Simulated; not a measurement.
# Simulated STM of Fe(100)-p(2x2)-Pb surface alloy

Wanted: filled- and empty-state images of Fe(100)-p(2x2)-Pb surface alloy.

Program: an electronic-structure code. Level of theory: plane-wave DFT, LDA, built-in PAW, in the first sound run; inputs show where later runs differ. Results are calculated unless marked as measured.

## 1. Set-up

The cell holds 20 atoms: 19 Fe and 1 Pb. Its edges and angles: a = 5.740 Å, b = 5.740 Å, c = 23.264 Å, α = 90.0°, β = 90.0°, γ = 90.0°. Vacuum lies along c.

## 2. Relaxation

The structure is relaxed first, because levels and dipoles at a surface follow the positions of the outer atoms.

Input file input.yaml:

```yaml
crystal:
  lattice:
    - [5.74, 0.0, 0.0]
    - [0.0, 5.74, 0.0]
    - [0.0, 0.0, 23.264]
  atoms:
    - { symbol: Fe, position: [0.0, 0.0, 0.3653713893], spin: 2.5 }
    - { symbol: Fe, position: [0.0, 0.5, 0.3653713893], spin: 2.5 }
    - { symbol: Fe, position: [0.5, 0.0, 0.3653713893], spin: 2.5 }
    - { symbol: Fe, position: [0.5, 0.5, 0.3653713893], spin: 2.5 }
    - { symbol: Fe, position: [0.25, 0.25, 0.4270546768], spin: 2.5 }
    - { symbol: Fe, position: [0.25, 0.75, 0.4270546768], spin: 2.5 }
    - { symbol: Fe, position: [0.75, 0.25, 0.4270546768], spin: 2.5 }
    - { symbol: Fe, position: [0.75, 0.75, 0.4270546768], spin: 2.5 }
    - { symbol: Fe, position: [0.0, 0.0, 0.4887379642], spin: 2.5 }
    - { symbol: Fe, position: [0.0, 0.5, 0.4887379642], spin: 2.5 }
    - { symbol: Fe, position: [0.5, 0.0, 0.4887379642], spin: 2.5 }
    - { symbol: Fe, position: [0.5, 0.5, 0.4887379642], spin: 2.5 }
    - { symbol: Fe, position: [0.25, 0.25, 0.5504212517], spin: 2.5 }
    - { symbol: Fe, position: [0.25, 0.75, 0.5504212517], spin: 2.5 }
    - { symbol: Fe, position: [0.75, 0.25, 0.5504212517], spin: 2.5 }
    - { symbol: Fe, position: [0.75, 0.75, 0.5504212517], spin: 2.5 }
    - { symbol: Fe, position: [0.0, 0.0, 0.6121045392], spin: 2.5 }
    - { symbol: Fe, position: [0.0, 0.5, 0.6121045392], spin: 2.5 }
    - { symbol: Fe, position: [0.5, 0.0, 0.6121045392], spin: 2.5 }
    - { symbol: Pb, position: [0.5, 0.5, 0.6346286107] }
magnetization:
  spin_polarized: true
kpoints:
  mp_grid: { grid: [5, 5, 1] }
hamiltonian:
  xc: lda
scf:
  occupations: { method: fermi_dirac, width: 0.1 }
  convergence: { dr2_threshold: 1.0e-08 }
efield:
  axis: 3
  dipole_correction: true
  ramp_position: 0.97
  ramp_width: 0.06
relax:
  f_tol: 0.015
  max_steps: 90
  constraints: [{ sites: [0, 1, 2, 3, 4, 5, 6, 7] }]
output:
  write_potential: true
  write_density: true
  volumetric_format: npy
```

Run with:

```
$ dft run input.yaml --threads 4 --pin off --max-ram 12288MiB --backend cpu --events-out ev --progress --plain --runs-dir out
```

Numbers of over 12 decimals in the logs are rounded to 6 here.

What it wrote:

```text
Engine: dft, x86_64-unknown-linux-gnu
Pseudopotentials: kind: paw
Pseudopotential: Fe, paw, valence charge 16, recommended cutoff 420 eV (normal), Fe.paw
Pseudopotential: Pb, paw, valence charge 14, recommended cutoff 420 eV (normal), Pb.paw
Functional definition: SPW92
  exchange = slater_x
  correlation = pw_c
Crystal: 20 atoms, lattice volume = 766.493 Å³
Basis set: ecut = 420 eV, 15089 PW (Γ)
Bands: 220, of which v1, the nominal top of the filled ones, is band 159 counted from 1 (158 counted from 0)
Symmetry: 8 space group operations
k-points: 6 of 25
Non-local potential: Fe, projectors of the file, l = 0: 3, l = 1: 2, l = 2: 3, l = 3: 1
Non-local potential: Pb, projectors of the file, l = 0: 2, l = 1: 2, l = 2: 2, l = 3: 2
PAW form: soft (Blöchl's): semilocal exchange-correlation on the pseudo side does not see the compensation charge
PAW frozen core: Fe, regenerated for the run's functional, and the local potential with it (the file was generated under x = pbe(κ = 0.804, μ = 0.219515), c = pbe(β = 0.066725))
PAW frozen core: Pb, regenerated for the run's functional, and the local potential with it (the file was generated under x = pbe(κ = 0.804, μ = 0.219515), c = pbe(β = 0.066725))
PAW one-centre angular grid: Fe, 590 points (default); XC on 64 Gauss nodes
PAW one-centre angular grid: Pb, 590 points (default); XC on 64 Gauss nodes
Initial density: superposition of atomic densities (neutral atoms: chi_scale 0, normalization atom)
Starting moments: Σ|m| = 47.5 μB on 19 of 20 sites
Initial wavefunctions: pseudopotential atomic-orbital guess
Functional: x = slater, c = lda
SCF iter   1: F=—  HF=-95566.272280 eV  |F-HF|=—  |Δ(HF+E_count)|=         —  Δρ=4.15e-2 (↑1.87e-2 ↓4.15e-2)  dr2=5.91e1  dr2_m=2.97e0  M=46.465 μB ∫|m|=46.991 μB  β_m=1.00  ethr=3.10e-3  p=0.000 e·Å  D=3.19e-7 V/Å  ΔV_dip=-0.00 eV  dr2_dipole=2.05e-1  V_vac-E_F(+/−)=7.58/7.58 eV  ⟨swp⟩=9.8  Hψ=13440  notcnv=0  defer=173
Mixer restart at iter 1: flushing history
efield: sawtooth ramp at fractional position 0.9700 (set: `efield.ramp_position`, or a place that a band, a saddle search or an elastic batch's reference lends), width 0.0600; the density the first Hamiltonian is built on has a dipole p = 0.000 e·Å; the dipole correction subtracts the counter field D = 3.19e-7 V/Å, which shifts the + side's vacuum level by -0.00 eV against the − side's; the planar-averaged density in the ramp window peaks in size at 3.8e-6 e/Å³
preconditioner: auto → LDOS  [metal: Δε(μ)=0.016 eV  Ē_g=7.086 eV  σ=0.100 eV  W_gap=0.04  n_scr=156 (ndim 8)  ℏωp=17.3 eV  f_vac=0.595  D(μ)=26.10/eV (n_scr^D=206)]
spin=Collinear: LDOS preconditioning applied to the charge; magnetization (m = ρ↑ − ρ↓) channel mixes plain (no charge-response kernel on spin).
SCF iter   2: F=—  HF=-95557.409354 eV  |F-HF|=—  |Δ(HF+E_count)|=    8.86e0  Δρ=1.31e-2 (↑1.31e-2 ↓1.02e-2)  dr2=1.05e1  dr2_m=4.68e-1  M=47.493 μB ∫|m|=48.588 μB  β_m=0.35  ethr=3.10e-3  p=-0.003 e·Å  D=-6.17e-4 V/Å  ΔV_dip=0.01 eV  dr2_dipole=3.07e-2  V_vac-E_F(+/−)=6.10/6.08 eV  ⟨swp⟩=3.1  Hψ=4864  notcnv=0  defer=269
density mixer auto → msr1: a metal under ldos (density of states about μ 2.69 of a free-electron gas's, 156 screened modes)
SCF iter   3: F=—  HF=-95562.749063 eV  |F-HF|=—  |Δ(HF+E_count)|=    5.34e0  Δρ=6.82e-3 (↑6.82e-3 ↓4.75e-3)  dr2=1.05e0  dr2_m=1.24e-1  M=47.647 μB ∫|m|=48.892 μB  β_m=0.44  ethr=3.10e-3  p=0.006 e·Å  D=1.46e-3 V/Å  ΔV_dip=-0.03 eV  dr2_dipole=3.88e-5  V_vac-E_F(+/−)=5.04/5.07 eV  ⟨swp⟩=2.3  Hψ=3402  notcnv=0  defer=265
SCF iter   4: F=—  HF=-95566.535325 eV  |F-HF|=—  |Δ(HF+E_count)|=    3.79e0  Δρ=3.80e-3 (↑3.80e-3 ↓3.43e-3)  dr2=1.23e-1  dr2_m=6.63e-2  M=47.971 μB ∫|m|=49.281 μB  β_m=0.72  ethr=3.31e-4  p=0.015 e·Å  D=3.64e-3 V/Å  ΔV_dip=-0.08 eV  dr2_dipole=1.20e-2  V_vac-E_F(+/−)=4.40/4.48 eV  ⟨swp⟩=2.8  Hψ=4334  notcnv=0  defer=264
SCF iter   5: F=—  HF=-95567.606585 eV  |F-HF|=—  |Δ(HF+E_count)|=         —  Δρ=3.93e-3 (↑3.93e-3 ↓3.40e-3)  dr2=1.15e-1  dr2_m=7.62e-2  M=48.802 μB ∫|m|=50.124 μB  β_m=0.72  ethr=3.86e-5  p=0.007 e·Å  D=1.73e-3 V/Å  ΔV_dip=-0.04 eV  dr2_dipole=4.51e-3  V_vac-E_F(+/−)=4.30/4.35 eV  ⟨swp⟩=2.2  Hψ=5070  notcnv=0  defer=262
SCF iter   6: F=—  HF=-95567.611763 eV  |F-HF|=—  |Δ(HF+E_count)|=   5.18e-3  Δρ=9.32e-4 (↑9.32e-4 ↓5.09e-4)  dr2=5.84e-3  dr2_m=2.03e-3  M=48.645 μB ∫|m|=49.990 μB  β_m=0.75  ethr=3.62e-5  p=0.001 e·Å  D=2.40e-4 V/Å  ΔV_dip=-0.01 eV  dr2_dipole=8.00e-5  V_vac-E_F(+/−)=4.25/4.26 eV  ⟨swp⟩=2.1  Hψ=4011  notcnv=0  defer=260
SCF iter   7: F=—  HF=-95567.613026 eV  |F-HF|=—  |Δ(HF+E_count)|=   1.26e-3  Δρ=5.33e-4 (↑3.23e-4 ↓5.33e-4)  dr2=1.87e-3  dr2_m=8.70e-4  M=48.679 μB ∫|m|=50.029 μB  β_m=0.82  ethr=1.84e-6  p=-0.001 e·Å  D=-2.90e-4 V/Å  ΔV_dip=0.01 eV  dr2_dipole=2.37e-6  V_vac-E_F(+/−)=4.26/4.25 eV  ⟨swp⟩=3.0  Hψ=5251  notcnv=0  defer=258
SCF iter   8: F=—  HF=-95567.613030 eV  |F-HF|=—  |Δ(HF+E_count)|=   3.20e-6  Δρ=2.36e-4 (↑2.36e-4 ↓1.20e-4)  dr2=4.70e-4  dr2_m=1.04e-4  M=48.678 μB ∫|m|=50.029 μB  β_m=0.73  ethr=5.89e-7  p=-0.001 e·Å  D=-2.74e-4 V/Å  ΔV_dip=0.01 eV  dr2_dipole=1.61e-6  V_vac-E_F(+/−)=4.27/4.26 eV  ⟨swp⟩=2.2  Hψ=4574  notcnv=0  defer=258
SCF iter   9: F=—  HF=-95567.612915 eV  |F-HF|=—  |Δ(HF+E_count)|=   1.15e-4  Δρ=1.21e-4 (↑1.21e-4 ↓3.60e-5)  dr2=1.35e-4  dr2_m=2.02e-5  M=48.678 μB ∫|m|=50.029 μB  β_m=0.65  ethr=1.48e-7  p=-0.001 e·Å  D=-3.18e-4 V/Å  ΔV_dip=0.01 eV  dr2_dipole=4.51e-7  V_vac-E_F(+/−)=4.27/4.26 eV  ⟨swp⟩=2.7  Hψ=4657  notcnv=0  defer=258
SCF iter  10: F=—  HF=-95567.612898 eV  |F-HF|=—  |Δ(HF+E_count)|=   1.73e-5  Δρ=4.37e-5 (↑4.37e-5 ↓1.37e-5)  dr2=1.66e-5  dr2_m=3.88e-6  M=48.680 μB ∫|m|=50.031 μB  β_m=0.67  ethr=4.24e-8  p=-0.001 e·Å  D=-3.21e-4 V/Å  ΔV_dip=0.01 eV  dr2_dipole=2.16e-6  V_vac-E_F(+/−)=4.27/4.26 eV  ⟨swp⟩=2.2  Hψ=3904  notcnv=0  defer=258
SCF iter  11: F=—  HF=-95567.612899 eV  |F-HF|=—  |Δ(HF+E_count)|=   1.62e-6  Δρ=1.53e-5 (↑1.53e-5 ↓9.96e-6)  dr2=3.06e-6  dr2_m=3.63e-7  M=48.683 μB ∫|m|=50.033 μB  β_m=0.59  ethr=5.23e-9  p=-0.001 e·Å  D=-2.76e-4 V/Å  ΔV_dip=0.01 eV  dr2_dipole=1.45e-7  V_vac-E_F(+/−)=4.27/4.26 eV  ⟨swp⟩=2.6  Hψ=4841  notcnv=0  defer=258
SCF iter  12: F=—  HF=-95567.612899 eV  |F-HF|=—  |Δ(HF+E_count)|=   4.98e-8  Δρ=6.45e-6 (↑6.45e-6 ↓2.96e-6)  dr2=3.17e-7  dr2_m=6.67e-8  M=48.682 μB ∫|m|=50.032 μB  β_m=0.56  ethr=9.63e-10  p=-0.001 e·Å  D=-2.70e-4 V/Å  ΔV_dip=0.01 eV  dr2_dipole=2.71e-10  V_vac-E_F(+/−)=4.27/4.26 eV  ⟨swp⟩=2.1  Hψ=3884  notcnv=0  defer=258
[...]
SCF iter   7: F=—  HF=-95568.628789 eV  |F-HF|=—  |Δ(HF+E_count)|=   2.12e-7  Δρ=3.18e-6 (↑3.18e-6 ↓1.52e-6)  dr2=5.65e-8  dr2_m=3.37e-8  M=45.782 μB ∫|m|=46.879 μB  β_m=0.69  ethr=1.12e-10  p=-0.014 e·Å  D=-3.38e-3 V/Å  ΔV_dip=0.08 eV  dr2_dipole=8.20e-13  V_vac-E_F(+/−)=4.32/4.25 eV  ⟨swp⟩=2.0  Hψ=3555  notcnv=0  defer=267
SCF iter   8: F=—  HF=-95568.628789 eV  |F-HF|=—  |Δ(HF+E_count)|=   9.70e-8  Δρ=1.54e-6 (↑1.54e-6 ↓7.37e-7)  dr2=2.69e-8  dr2_m=6.64e-9  M=45.782 μB ∫|m|=46.879 μB  β_m=0.64  ethr=1.78e-11  p=-0.014 e·Å  D=-3.38e-3 V/Å  ΔV_dip=0.08 eV  dr2_dipole=1.02e-9  V_vac-E_F(+/−)=4.32/4.25 eV  ⟨swp⟩=2.2  Hψ=3983  notcnv=0  defer=267
SCF iter   9: F=—  HF=-95568.628789 eV  |F-HF|=—  |Δ(HF+E_count)|=   3.01e-9  Δρ=6.10e-7 (↑6.10e-7 ↓3.67e-7)  dr2=3.03e-9  dr2_m=7.65e-10  M=45.782 μB ∫|m|=46.879 μB  β_m=0.57  ethr=8.47e-12  p=-0.014 e·Å  D=-3.38e-3 V/Å  ΔV_dip=0.08 eV  dr2_dipole=9.61e-12  V_vac-E_F(+/−)=4.32/4.25 eV  ⟨swp⟩=2.6  Hψ=5269  notcnv=0  defer=267
SCF iter  10: F=—  HF=-95568.628789 eV  |F-HF|=—  |Δ(HF+E_count)|=  4.80e-10  Δρ=7.63e-7 (↑3.62e-7 ↓7.63e-7)  dr2=1.31e-8  dr2_m=3.98e-10  M=45.782 μB ∫|m|=46.879 μB  β_m=0.54  ethr=1.00e-12  p=-0.014 e·Å  D=-3.38e-3 V/Å  ΔV_dip=0.08 eV  dr2_dipole=8.31e-10  V_vac-E_F(+/−)=4.32/4.25 eV  ⟨swp⟩=3.6  Hψ=6235  notcnv=0  defer=267
SCF iter  11: F=-95568.628789 eV  HF=-95568.628789 eV  |F-HF|=2.04e-9  |Δ(HF+E_count)|=   2.79e-9  Δρ=4.31e-7 (↑1.48e-7 ↓4.31e-7)  dr2=3.31e-9  dr2_m=1.75e-10  M=45.782 μB ∫|m|=46.879 μB  ethr=1.00e-12  p=-0.014 e·Å  D=-3.38e-3 V/Å  ΔV_dip=0.08 eV  dr2_dipole=7.27e-11  V_vac-E_F(+/−)=4.32/4.25 eV  ⟨swp⟩=6.0  Hψ=13710  notcnv=0
SCF 5 converged in 11 iterations: F = -95568.628789 eV  dr2 = 3.31e-9
relax step   5: F+E_penalty+E_count = -95568.62878869 eV  Δ(F+E_penalty+E_count) = -3.324e-4 eV  max|allowed force component| = 1.416e-2 eV/Å  Δτ_max = 0.0085 Å  (11 SCF iters, accepted)
NSCF: frozen V_eff on 6 k-points
the band table was solved once a step of the walk had ended and its energy, with any forces and stress, was formed, with the checks that follow a solve (11703 applications of the Hamiltonian). They found nothing against the state; the energy, forces and stress were not computed again (output.eigenvalues in the input reference)
WARN: The output density's exchange-correlation potential varies sharply where the density is thin. Do not read a vacuum level from v_tot or v_xc, or from such a field of the output density. On a cell that repeats whose density bears no net charge and no dipole along the vacuum's axis use v_es (v_loc + v_h of the components); under efield.dipole_correction with no amplitude use v_es + v_field, which holds any externa [...]
SCF converged after 11 iterations
Magnetization: 45.7824 μB (181.8912 up, 136.1088 down)
Absolute magnetization: 46.8834 μB (∫|ρ↑−ρ↓|, with the PAW one-centre terms)
Spin contamination: 0.5651 ħ² per cell (⟨S²⟩ above its minimum at these occupations)
Per-site moments (μB) at R_I (Å): [(2.871729, 1.025266), (2.902228, 1.025266), (2.902228, 1.025266), (2.877278, 1.025266), (2.160952, 0.988312), (2.160952, 0.988312), (2.160952, 0.988312), (2.160952, 0.988312), (2.255645, 0.988312), (2.171655, 0.992183), (2.171655, 0.992183), (2.041832, 0.999622), (2.001047, 0.966543), (2.001047, 0.966543), (2.001047, 0.966543), (2.001047, 0.966543), (2.664642, 0.966543), (2.553728, 0.977324), (2.553728, 0.977324), (-0.039051, 1.144858)]
Free energy (F): -95568.628789 eV
Harris-Foulkes:  -95568.628789 eV  (|F-HF|=2.04e-9)
Internal energy: -95567.824492 eV  (E = F + TS)
E sigma→0 (E₀):  -95568.226641 eV
Entropy (-TS):   -0.804296 eV (-40.215 meV/atom)
Fermi energy:    2.747838 eV
Dipole field:    D = -0.003383 V/Å  (p = -0.014330 e·Å, saw-weighted, corrected)
Work function:   Φ+ = 4.3239 eV   Φ− = 4.2452 eV
Levels:          The Fermi level and band energies are counted from a zero that moves with the ramp; work functions are not
--- Per-component energies (eV) ---
  E_band       = -8923.277083
  E_kinetic    = 6948.731400
  E_local      = -586718.992334  (includes V_loc(G=0)·N_el)
  E_nonlocal   = 4622.695533
  E_hartree    = 287636.361930
  E_xc         = -2426.091675
  E_vxc        = -2989.812378  (∫ρ·V_xc dr)
  E_paw        = -34938.379483  (= ΣΔE_a)
  E_vpaw       = -6058.205657  (= ΣTr[D̂ρ^β])
  E_aug_tail   = 0.015952  (compensation charges beyond the density's cutoff)
  E_efield     = 0.000024  (sawtooth field / dipole correction)
  E_vefield    = -0.441471  (∫n·V_field dr)
  E_ewald      = 229300.282697
  E_core_change = 7.551464  (= ΣΔE_core)
  E_smearing   = -0.804296  (= −TS)
  E_closure    = -0.000000  (closes the sum)
  Σ components = -95568.628789   (vs F -95568.628789, Δ=0.00e0)
--- Forces (eV/Å), atoms counted from 1 ---
  atom   1  Fe     0.00000000     0.00000000     1.00465495
  atom   2  Fe    -0.00000000     0.00000000     1.02035337
  atom   3  Fe    -0.00000000     0.00000000     1.02035337
  atom   4  Fe    -0.00000000     0.00000000     1.14679755
  atom   5  Fe     0.07883819     0.07883819    -1.04842094
  atom   6  Fe     0.07883819    -0.07883819    -1.04842094
  atom   7  Fe    -0.07883819     0.07883819    -1.04842094
  atom   8  Fe    -0.07883819    -0.07883819    -1.04842094
  atom   9  Fe     0.00000000     0.00000000    -0.00641828
  atom  10  Fe     0.00000000     0.00000000     0.00114952
  atom  11  Fe     0.00000000     0.00000000     0.00114952
  atom  12  Fe     0.00000000     0.00000000     0.01416140
  atom  13  Fe    -0.00122532    -0.00122532    -0.00271986
  atom  14  Fe    -0.00122532     0.00122532    -0.00271986
  atom  15  Fe     0.00122532    -0.00122532    -0.00271986
  atom  16  Fe     0.00122532     0.00122532    -0.00271986
  atom  17  Fe    -0.00000000     0.00000000     0.00721592
  atom  18  Fe     0.00000000     0.00000000    -0.00090716
  atom  19  Fe    -0.00000000     0.00000000    -0.00090716
  atom  20  Pb     0.00000000     0.00000000    -0.00291078
  max |Σ_I F_I| component: 1.29e-4 eV/Å
--- Band table (eV; the first three rows and the last of 12) ---
  k-point 0 ↑: bands = [... 155 lower, 1.6670, 1.6670, 1.7015, 1.7113, 1.7415, 1.7415, 1.7979, 1.8167, ... 57 higher]
  k-point 1 ↑: bands = [... 155 lower, 1.6105, 1.6291, 1.6811, 1.6986, 1.7008, 1.7319, 1.7764, 1.7974, ... 57 higher]
  k-point 2 ↑: bands = [... 155 lower, 1.5223, 1.5634, 1.6396, 1.6550, 1.6618, 1.6774, 1.7329, 1.7478, ... 57 higher]
  k-point 5 ↓: bands = [... 155 lower, 3.7722, 3.8244, 3.8259, 3.9126, 3.9389, 3.9703, 3.9798, 3.9961, ... 57 higher]
--- Relaxed structure (5 steps of the walk, 5 accepted, 0 SCFs on fresh bases) ---
  F+E_penalty+E_count = -95568.62878869 eV   max|allowed force component| = 1.416e-2 eV/Å
  atoms:
    - { symbol: Fe, position: [0.0, 0.0, 0.3653713893] }
    - { symbol: Fe, position: [0.0, 0.5, 0.3653713893] }
    - { symbol: Fe, position: [0.5, 0.0, 0.3653713893] }
    - { symbol: Fe, position: [0.5, 0.5, 0.3653713893] }
    - { symbol: Fe, position: [0.25, 0.25, 0.4270546768] }
    - { symbol: Fe, position: [0.25, 0.750000, 0.4270546768] }
    - { symbol: Fe, position: [0.750000, 0.25, 0.4270546768] }
    - { symbol: Fe, position: [0.750000, 0.750000, 0.4270546768] }
    - { symbol: Fe, position: [0, 0.0, 0.481798] }
    - { symbol: Fe, position: [0, 0.5, 0.482553] }
    - { symbol: Fe, position: [0.5, 0.0, 0.482553] }
    - { symbol: Fe, position: [0.5, 0.5, 0.483984] }
    - { symbol: Fe, position: [0.249137, 0.249137, 0.540873] }
    - { symbol: Fe, position: [0.249137, 0.750863, 0.540873] }
    - { symbol: Fe, position: [0.750863, 0.249137, 0.540873] }
    - { symbol: Fe, position: [0.750863, 0.750863, 0.540873] }
    - { symbol: Fe, position: [0, 0.0, 0.591737] }
    - { symbol: Fe, position: [0, 0.5, 0.593430] }
    - { symbol: Fe, position: [0.5, 0.0, 0.593430] }
    - { symbol: Pb, position: [0.5, 0.5, 0.621931] }
```

Elapsed: 5.6 min, on 4 threads of Intel Xeon Platinum 8375C at 2.90GHz (Ice Lake), shared host; peak memory 3.8 GiB.

Step by step:

```csv
step,energy less that of the first step (eV),largest force component (eV/Å)
1,0.0000,1.4918
2,-0.6422,0.9587
3,-0.9752,0.2027
4,-1.0156,0.0549
5,-1.0159,0.0142
```

Forces are held to the 8 operations that the run works with; a distortion that breaks them can't arise in this run.

The atoms that moved most (Å):

```csv
atom,dx,dy,dz,length
Fe17,0.000,0.000,-0.474,0.474
Fe18,0.000,0.000,-0.434,0.434
Fe19,0.000,0.000,-0.434,0.434
Pb20,0.000,0.000,-0.295,0.295
Fe13,-0.005,-0.005,-0.222,0.222
Fe14,-0.005,0.005,-0.222,0.222
Fe15,0.005,-0.005,-0.222,0.222
Fe16,0.005,0.005,-0.222,0.222
```

Numbers from this step:

* energy at zero smearing: -95568.2266 eV
* total moment: 45.78 μB
* work function, upper face: 4.324 eV
* work function, lower face: 4.245 eV
* dipole along the normal: -0.01433 e·Å
* step between the vacuum levels: 0.07870 eV

Site moment by atom:

```csv
atom,site moment (μB)
Fe1,2.87
Fe2,2.90
Fe3,2.90
Fe4,2.88
Fe5,2.16
Fe6,2.16
Fe7,2.16
Fe8,2.16
Fe9,2.26
Fe10,2.17
Fe11,2.17
Fe12,2.04
Fe13,2.00
Fe14,2.00
Fe15,2.00
Fe16,2.00
Fe17,2.66
Fe18,2.55
Fe19,2.55
Pb20,-0.04
```

The relaxation took 5 steps and lowered the energy by 1.0 eV; the largest force on the free atoms ends at 0.014 eV/Å.

The work function of the upper face is 4.32 eV.

(Part 1 of 3 ends here.)

[Logs are printed without paths, hosts, clocks, repeated set-up lines and the standing remarks that a program may print on its own settings, such as how far it seeks lower states.]

[Hosts, paths, dates, database ids (printed as entryN), source tags and the programs' standing remarks are cut or masked in the printed files.]
